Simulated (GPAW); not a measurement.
Records of electronic-structure calculations.

```
! title: ZrSi2P4 monolayer: work function by functional and basis
! method: GPAW, PAW setups; slab in vacuum (and 2 further levels or steps)
! program: GPAW 26.7.0
! settings of one run: mode pw, cutoff 400 eV, PBE, k mesh (9, 9), fermi-dirac smearing, smearing width 0.05 eV, nbands 200, dipole on, probe 6.8 Å, vac 9 Å
! cost: 9 runs, 30 min in all on 1 thread of Arm Neoverse V1, shared host (the runs of this entry)
! notes: The layer’s cell and atoms come from the relaxation; spin-orbit coupling and temperature are left out.
! work function, both faces: 5.58 eV
! dipole along the normal: -2.6e-4 e Å
CELL_PARAMETERS angstrom
3.63636 0.00000 0.00000
-1.81818 3.14918 0.00000
0.00000 0.00000 27.55580
ATOMIC_POSITIONS crystal
P 0.00000 0.00000 0.32661
Si 0.33333 0.66667 0.36202
P 0.33333 0.66667 0.44375
Zr 0.00000 0.00000 0.50000
P 0.33333 0.66667 0.55625
Si 0.33333 0.66667 0.63798
P 0.00000 0.00000 0.67339
```

[Logs are printed without paths, hosts, clocks, repeated set-up lines and the standing remarks that a program may print on its own settings, such as how far it seeks lower states.]

[Hosts, paths, dates, database ids (printed as entryN), source tags and the programs' standing remarks are cut or masked in the printed files.]
